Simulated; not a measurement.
# Au(111) / 1 layer Al(111) / Au(111): resistance against film thickness, part 2 of 3

Wanted: interface resistance and thickness dependence for Au(111) / 1 layer Al(111) / Au(111).

unnamed code; plane-wave DFT, PBEsol, PAW files; ballistic transport by layer matching (Landauer), zero bias.

So far. Step 2 (With 1 layer): The lead's potential steps by 4.6 meV from period to period, small in itself. The program estimates the junction's conductance to 3.1 % from the k-mesh, 0.6 % from the leads' distance from neutral and 0.3 % from their steps.

**3. With 3 layers, k-mesh 15×15×1, film layers 3**

The stack now holds 3 film layers; the k-mesh follows the cell, and the energies span -0.27 to 0.27 eV.

System of this step: Au(111) / 3 layers Al(111) / Au(111). The cell holds 11 atoms: 8 Au and 3 Al. Cell: a = 2.884 Å, b = 2.884 Å, c = 25.798 Å, α = 86.8°, β = 93.2°, γ = 120.0°. It derives from Au and Al. Regions: lead, 8 atoms (8 Au); films, 3 atoms (3 Al). The structure is stacked along c, and the current runs across the ab planes.

Contents of input.yaml:

```yaml
crystal:
  lattice:
    - [2.8837582304, 0.0, 0.0]
    - [-1.4418791152, 2.4974078859, 0.0]
    - [-1.4418791152, 0.8324692953, 25.7441919089]
  atoms:
    - { symbol: Au, position: [0.0152434301, 0.9847565699, 0.0457302902] }
    - { symbol: Au, position: [0.3790636236, 0.6209363764, 0.1371908707] }
    - { symbol: Au, position: [0.742883817, 0.257116183, 0.2286514511] }
    - { symbol: Au, position: [0.1067040105, 0.8932959895, 0.3201120316] }
    - { symbol: Al, position: [0.4701871826, 0.5298128174, 0.4105615479] }
    - { symbol: Al, position: [0.8333333333, 0.1666666667, 0.5] }
    - { symbol: Al, position: [0.196479484, 0.803520516, 0.5894384521] }
    - { symbol: Au, position: [0.5599626561, 0.4400373439, 0.6798879684] }
    - { symbol: Au, position: [0.9237828496, 0.0762171504, 0.7713485489] }
    - { symbol: Au, position: [0.2876030431, 0.7123969569, 0.8628091293] }
    - { symbol: Au, position: [0.6514232366, 0.3485767634, 0.9542697098] }
kpoints:
  mp_grid: { grid: [15, 15, 1] }
hamiltonian:
  xc: pbesol
scf:
  occupations: { method: fermi_dirac, width: 0.1 }
output:
  transmission:
    leads: [[0, 1]]
    kmesh: [30, 30]
    e_range: [-0.27, 0.27]
    de: 0.036
  write_potential: true
  write_density: true
  volumetric_format: npy
```

The run is started by

```sh
dft run input.yaml --threads 4 --pin off --max-ram 8192MiB --backend cpu --events-out ev --progress --plain --runs-dir out
```

Numbers of over 12 decimals in the logs are rounded to 6 here.

The log of the run:

```text
[...]
--- Transmission ---
  basis      : 61 plane waves across, 39 finite elements along
  points     : 241, standing for a mesh of 30 x 30
[...]
filled         : 18.6 meV over the level at which it is neutral
    channels       : 7.966667e-1 a spin
[...]
slowest decay  : 0.0875 /Å at (-0.0667, 0.0667)
  junction   : crystal 0 to crystal 0, 0.70 to 24.09 Å
    transmission   : 7.421707e-1 a spin
[...]
resistance     : 8.6337e-5 Ω µm² beyond half of each lead's own
[key lines of the parts left out:]
SCF converged after 9 iterations
Free energy (F): -105630.962770 eV
Fermi energy:    17.259517 eV
```

The job ended after 86 s (4 threads of Arm Neoverse V2, shared host; peak memory 1.1 GiB; 5.4 min of CPU time).

This step gave:

| Property | Result |
| --- | --- |
| free energy | -105630.9628 eV |
| energy at zero smearing | -105630.9076 eV |
| Fermi energy | 17.26 eV |
| step of the lead's potential | 2.8 meV |
| ballistic conductance of the lead | 8.55e14 S/m² |
| estimated errors of the lead's conductance | 0, 4.2, 0.1 % (band edges, k-mesh, distance from neutral) |
| lead conductance per cell | 0.7944 G₀ |
| conductance of the junction | 7.96e14 S/m² |
| junction conductance per cell | 0.7398 G₀ |
| estimated errors of the junction's conductance | 0, 0, 3.5, 0.2, 0.1 % (energy step, band edges, k-mesh, leads' steps, distance from neutral) |
| area resistance that the stack adds (contact term taken off, spin by spin) | 0.08634 fΩ m² |

Per spin. Table of transmission, zone mean by energy, zero at the Fermi level:

```tsv
energy (eV)	transmission, zone mean
-0.270	0.725
-0.234	0.727
-0.198	0.729
-0.162	0.731
-0.126	0.732
-0.090	0.734
-0.054	0.736
-0.018	0.739
0.018	0.742
0.054	0.743
0.090	0.741
0.126	0.743
0.162	0.745
0.198	0.756
0.234	0.771
0.270	0.776
```

The conductance of the junction is 8.0e14 S/m², 4.0 % over the 7.6e14 S/m² of the last finished run, no more than the error estimates, leads' steps apart, of 3.1 and 3.5 % together.

**4. With 5 layers, k-mesh 15×15×1, film layers 5**

The stack now holds 5 film layers; the k-mesh follows the cell, and the energies span -0.27 to 0.27 eV.

System of this step: Au(111) / 5 layers Al(111) / Au(111). The cell holds 13 atoms: 8 Au and 5 Al. Its edges and angles: a = 2.884 Å, b = 2.884 Å, c = 30.395 Å, α = 92.7°, β = 87.3°, γ = 120.0°. It derives from Au and Al. Regions: lead, 8 atoms (8 Au); films, 5 atoms (5 Al). The structure is stacked along c, and the current runs across the ab planes.

input.yaml, the sections that differ from step 3:

```yaml
crystal:
  lattice:
    - [2.8837582304, 0.0, 0.0]
    - [-1.4418791152, 2.4974078859, 0.0]
    - [1.4418791152, -0.8324692953, 30.3492332598]
  atoms:
    - { symbol: Au, position: [0.987069532, 0.012930468, 0.038791404] }
    - { symbol: Au, position: [0.2945419294, 0.7054580706, 0.1163742119] }
    - { symbol: Au, position: [0.6020143267, 0.3979856733, 0.1939570199] }
    - { symbol: Au, position: [0.9094867241, 0.0905132759, 0.2715398278] }
    - { symbol: Al, position: [0.2172450049, 0.7827549951, 0.3482649854] }
    - { symbol: Al, position: [0.5252891691, 0.4747108309, 0.4241324927] }
    - { symbol: Al, position: [0.8333333333, 0.1666666667, 0.5] }
    - { symbol: Al, position: [0.1413774976, 0.8586225024, 0.5758675073] }
    - { symbol: Al, position: [0.4494216618, 0.5505783382, 0.6517350146] }
    - { symbol: Au, position: [0.7571799426, 0.2428200574, 0.7284601722] }
    - { symbol: Au, position: [0.06465234, 0.93534766, 0.8060429801] }
    - { symbol: Au, position: [0.3721247373, 0.6278752627, 0.8836257881] }
    - { symbol: Au, position: [0.6795971347, 0.3204028653, 0.961208596] }
# kpoints, hamiltonian, scf, output: as in step 3
```

The log of the run:

```text
[...]
Crystal: 13 atoms, lattice volume = 218.573 Å³
Basis set: ecut = 420 eV, 4271 PW (Γ)
Bands: 101, of which v1, the nominal top of the filled ones, is band 84 counted from 1 (83 counted from 0)
Symmetry: 4 space group operations
k-points: 64 of 225
[...]
--- Transmission ---
  basis      : 61 plane waves across, 45 finite elements along
  points     : 241, standing for a mesh of 30 x 30
[...]
filled         : 31.4 meV over the level at which it is neutral
    channels       : 7.966667e-1 a spin
[...]
slowest decay  : 0.0890 /Å at (0.0667, 0.0000)
  junction   : crystal 0 to crystal 0, 0.70 to 28.69 Å
    transmission   : 6.834643e-1 a spin
[...]
resistance     : 2.0313e-4 Ω µm² beyond half of each lead's own
[key lines of the parts left out:]
SCF converged after 9 iterations
Free energy (F): -106680.061794 eV
Fermi energy:    15.855469 eV
```

The job ended after 1.7 min (4 threads; peak memory 1.3 GiB; 6.3 min of CPU time).

Numbers from this step:

```
free energy                                                                : -106680.0618 eV
energy at zero smearing                                                    : -106679.9941 eV
Fermi energy                                                               : 15.86 eV
step of the lead's potential                                               : 0.9 meV
estimated errors of the lead's conductance                                 : 0, 4.2, 0.2 % (band edges, k-mesh, distance from neutral)
lead conductance per cell                                                  : 0.7946 G₀
conductance of the junction                                                : 7.28e14 S/m²
junction conductance per cell                                              : 0.6770 G₀
estimated errors of the junction's conductance                             : 0.1, 0, 4.1, 0.1, 0.8 % (energy step, band edges, k-mesh, leads' steps, distance from neutral)
area resistance that the stack adds (contact term taken off, spin by spin) : 0.2031 fΩ m²
```

Per spin. Table of transmission, zone mean by energy, zero at the Fermi level:

```tsv
energy (eV)	transmission, zone mean
-0.270	0.662
-0.234	0.664
-0.198	0.665
-0.162	0.665
-0.126	0.663
-0.090	0.662
-0.054	0.665
-0.018	0.674
0.018	0.683
0.054	0.685
0.090	0.683
0.126	0.676
0.162	0.683
0.198	0.704
0.234	0.711
0.270	0.710
```

The conductance of the junction is 7.3e14 S/m², 8.5 % under the 8.0e14 S/m² of the last finished run.

**5. With 7 layers, k-mesh 15×15×1, film layers 7**

The stack now holds 7 film layers; the k-mesh follows the cell, and the energies span -0.27 to 0.27 eV.

System of this step: Au(111) / 7 layers Al(111) / Au(111). The cell holds 15 atoms: 8 Au and 7 Al. Its edges and angles: a = 2.884 Å, b = 2.884 Å, c = 34.954 Å, α = 90.0°, β = 90.0°, γ = 120.0°. It derives from Au and Al. Regions: lead, 8 atoms (8 Au); films, 7 atoms (7 Al). The structure is stacked along c, and the current runs across the ab planes.

input.yaml, the sections that differ from step 4:

```yaml
crystal:
  lattice:
    - [2.8837582304, 0.0, 0.0]
    - [-1.4418791152, 2.4974078859, 0.0]
    - [0.0, 0.0, 34.9542746107]
  atoms:
    - { symbol: Au, position: [0.0, 0.0, 0.0336808411] }
    - { symbol: Au, position: [0.3333333333, 0.6666666667, 0.1010425232] }
    - { symbol: Au, position: [0.6666666667, 0.3333333333, 0.1684042053] }
    - { symbol: Au, position: [0.0, 0.0, 0.2357658874] }
    - { symbol: Al, position: [0.3333333333, 0.6666666667, 0.3023829102] }
    - { symbol: Al, position: [0.6666666667, 0.3333333333, 0.3682552734] }
    - { symbol: Al, position: [0.0, 0.0, 0.4341276367] }
    - { symbol: Al, position: [0.3333333333, 0.6666666667, 0.5] }
    - { symbol: Al, position: [0.6666666667, 0.3333333333, 0.5658723633] }
    - { symbol: Al, position: [0.0, 0.0, 0.6317447266] }
    - { symbol: Al, position: [0.3333333333, 0.6666666667, 0.6976170898] }
    - { symbol: Au, position: [0.6666666667, 0.3333333333, 0.7642341126] }
    - { symbol: Au, position: [0.0, 0.0, 0.8315957947] }
    - { symbol: Au, position: [0.3333333333, 0.6666666667, 0.8989574768] }
    - { symbol: Au, position: [0.6666666667, 0.3333333333, 0.9663191589] }
# kpoints, hamiltonian, scf, output: as in step 4
```

The log of the run:

```text
[...]
Crystal: 15 atoms, lattice volume = 251.738 Å³
Basis set: ecut = 420 eV, 4929 PW (Γ)
Bands: 104, of which v1, the nominal top of the filled ones, is band 87 counted from 1 (86 counted from 0)
Symmetry: 12 space group operations
[...]
k-points: 27 of 225
[...]
--- Transmission ---
  basis      : 61 plane waves across, 51 finite elements along
  points     : 91, standing for a mesh of 30 x 30
[...]
filled         : 16.9 meV over the level at which it is neutral
    channels       : 7.966667e-1 a spin
[...]
slowest decay  : 0.0873 /Å at (0.0667, 0.0000)
  junction   : crystal 0 to crystal 0, 0.70 to 33.30 Å
    transmission   : 7.368225e-1 a spin
[...]
resistance     : 1.0640e-4 Ω µm² beyond half of each lead's own
[key lines of the parts left out:]
SCF converged after 9 iterations
Free energy (F): -107729.167180 eV
Fermi energy:    14.774364 eV
```

Run time: 43 s. Hardware: 4 threads; peak memory 1.1 GiB; 2.7 min of CPU time.

This step gave:

| Property | Result |
| --- | --- |
| free energy | -107729.1672 eV |
| energy at zero smearing | -107729.0888 eV |
| Fermi energy | 14.77 eV |
| step of the lead's potential | 2.9 meV |
| estimated errors of the lead's conductance | 0, 4.2, 0.1 % (band edges, k-mesh, distance from neutral) |
| lead conductance per cell | 0.7944 G₀ |
| conductance of the junction | 7.83e14 S/m² |
| junction conductance per cell | 0.7282 G₀ |
| estimated errors of the junction's conductance | 0, 0, 5.3, 0.4, 0.4 % (energy step, band edges, k-mesh, leads' steps, distance from neutral) |
| area resistance that the stack adds (contact term taken off, spin by spin) | 0.1064 fΩ m² |

Per spin. The transmission, zone mean by energy, zero at the Fermi level:

```tsv
energy (eV)	transmission, zone mean
-0.270	0.672
-0.234	0.675
-0.198	0.692
-0.162	0.697
-0.126	0.704
-0.090	0.708
-0.054	0.711
-0.018	0.729
0.018	0.737
0.054	0.738
0.090	0.722
0.126	0.705
0.162	0.706
0.198	0.717
0.234	0.723
0.270	0.727
```

The conductance of the junction is 7.8e14 S/m², 7.6 % over the 7.3e14 S/m² of the last finished run, no more than the error estimates, leads' steps apart, of 4.1 and 5.3 % together.

**6. With 9 layers, k-mesh 15×15×1, film layers 9**

The stack now holds 9 film layers; the k-mesh follows the cell, and the energies span -0.27 to 0.27 eV.

System of this step: Au(111) / 9 layers Al(111) / Au(111). The cell holds 17 atoms: 8 Au and 9 Al. Cell: a = 2.884 Å, b = 2.884 Å, c = 39.594 Å, α = 87.9°, β = 92.1°, γ = 120.0°. It derives from Au and Al. Regions: lead, 8 atoms (8 Au); films, 9 atoms (9 Al). The structure is stacked along c, and the current runs across the ab planes.

Contents of input.yaml:

```yaml
crystal:
  lattice:
    - [2.8837582304, 0.0, 0.0]
    - [-1.4418791152, 2.4974078859, 0.0]
    - [-1.4418791152, 0.8324692953, 39.5593159616]
  atoms:
    - { symbol: Au, position: [0.0099200348, 0.9900799652, 0.0297601043] }
    - { symbol: Au, position: [0.3630934376, 0.6369065624, 0.0892803128] }
    - { symbol: Au, position: [0.7162668404, 0.2837331596, 0.1488005213] }
    - { symbol: Au, position: [0.0694402433, 0.9305597567, 0.2083207299] }
    - { symbol: Al, position: [0.4223943212, 0.5776056788, 0.2671829637] }
    - { symbol: Al, position: [0.7751290742, 0.2248709258, 0.3253872227] }
    - { symbol: Al, position: [0.1278638273, 0.8721361727, 0.3835914818] }
    - { symbol: Al, position: [0.4805985803, 0.5194014197, 0.4417957409] }
    - { symbol: Al, position: [0.8333333333, 0.1666666667, 0.5] }
    - { symbol: Al, position: [0.1860680864, 0.8139319136, 0.5582042591] }
    - { symbol: Al, position: [0.5388028394, 0.4611971606, 0.6164085182] }
    - { symbol: Al, position: [0.8915375924, 0.1084624076, 0.6746127773] }
    - { symbol: Al, position: [0.2442723454, 0.7557276546, 0.7328170363] }
    - { symbol: Au, position: [0.5972264234, 0.4027735766, 0.7916792701] }
    - { symbol: Au, position: [0.9503998262, 0.0496001738, 0.8511994787] }
    - { symbol: Au, position: [0.3035732291, 0.6964267709, 0.9107196872] }
    - { symbol: Au, position: [0.6567466319, 0.3432533681, 0.9702398957] }
kpoints:
  mp_grid: { grid: [15, 15, 1] }
hamiltonian:
  xc: pbesol
scf:
  occupations: { method: fermi_dirac, width: 0.1 }
output:
  transmission:
    leads: [[0, 1]]
    kmesh: [30, 30]
    e_range: [-0.27, 0.27]
    de: 0.036
  write_potential: true
  write_density: true
  volumetric_format: npy
```

The log of the run:

```text
[...]
Crystal: 17 atoms, lattice volume = 284.903 Å³
Basis set: ecut = 420 eV, 5551 PW (Γ)
Bands: 108, of which v1, the nominal top of the filled ones, is band 90 counted from 1 (89 counted from 0)
Symmetry: 4 space group operations
k-points: 64 of 225
[...]
--- Transmission ---
  basis      : 61 plane waves across, 56 finite elements along
  points     : 241, standing for a mesh of 30 x 30
[...]
filled         : 28.7 meV over the level at which it is neutral
    channels       : 7.966667e-1 a spin
[...]
slowest decay  : 0.0886 /Å at (-0.0667, 0.0667)
  junction   : crystal 0 to crystal 0, 0.70 to 37.90 Å
    transmission   : 6.556491e-1 a spin
[...]
resistance     : 2.5189e-4 Ω µm² beyond half of each lead's own
[key lines of the parts left out:]
SCF converged after 9 iterations
Free energy (F): -108778.261897 eV
Fermi energy:    13.990079 eV
```

Wall time 2 min (4 threads); peak memory 1.7 GiB; 7.7 min of CPU time.

Numbers from this step:

| Quantity | Value |
| --- | --- |
| free energy | -108778.2619 eV |
| energy at zero smearing | -108778.1650 eV |
| Fermi energy | 13.99 eV |
| step of the lead's potential | 1.6 meV |
| lead conductance per cell | 0.7946 G₀ |
| conductance of the junction | 7.03e14 S/m² |
| junction conductance per cell | 0.6538 G₀ |
| estimated errors of the junction's conductance | 0.1, 0, 3.3, 0.3, 0.2 % (energy step, band edges, k-mesh, leads' steps, distance from neutral) |
| area resistance that the stack adds (contact term taken off, spin by spin) | 0.2519 fΩ m² |

(Continued in part 3 of 3.)

[Logs are printed without paths, hosts, clocks, repeated set-up lines and the standing remarks that a program may print on its own settings, such as how far it seeks lower states.]

[Hosts, paths, dates, database ids (printed as entryN), source tags and the programs' standing remarks are cut or masked in the printed files.]
